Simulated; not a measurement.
```xyz
5
Lattice="-1.807 1.807 6.663 1.807 -1.807 6.663 1.807 1.807 -6.663" Properties=species:S:1:pos:R:3 pbc="T T T" subject="A hypothetical structure for Be2BiAs2" method="DFT, PBEsol, plane-wave PAW, files of the set soft_1, scalar-relativistic, no spin, cell and ions relaxed at zero pressure; PAW set soft_1 (and 1 further level or step)" program="unnamed code" settings_of_one_run="cutoff 420 eV, 9×9×9 k-mesh, Fermi-Dirac occupations, smearing width 0.05 eV, PAW set soft 1" cost="2 runs, 1.7 min in all on 4 threads of Arm Neoverse N1, shared host (the runs of this entry)" notes="Bands cross the Fermi level, so it is a metal or semimetal at this level. The electron count is odd, which forces that without spin polarisation or a larger cell. Spin-orbit coupling is left out, which can matter for elements this heavy." space_group_relaxed="I4/mmm" conventional_cell="a = 3.614, b = 3.614, c = 13.325 Å; α = 90.0°, β = 90.0°, γ = 90.0°" volume_per_atom="17.41 Å³ (guess 15.43)"
Bi    0.000    0.000    0.000
As    0.000    0.000    8.574
As    0.000    0.000    4.751
Be    0.000    1.807    3.331
Be    1.807    0.000    3.331
```

[Logs are printed without paths, hosts, clocks, repeated set-up lines and the standing remarks that a program may print on its own settings, such as how far it seeks lower states.]

[Hosts, paths, dates, database ids (printed as entryN), source tags and the programs' standing remarks are cut or masked in the printed files.]
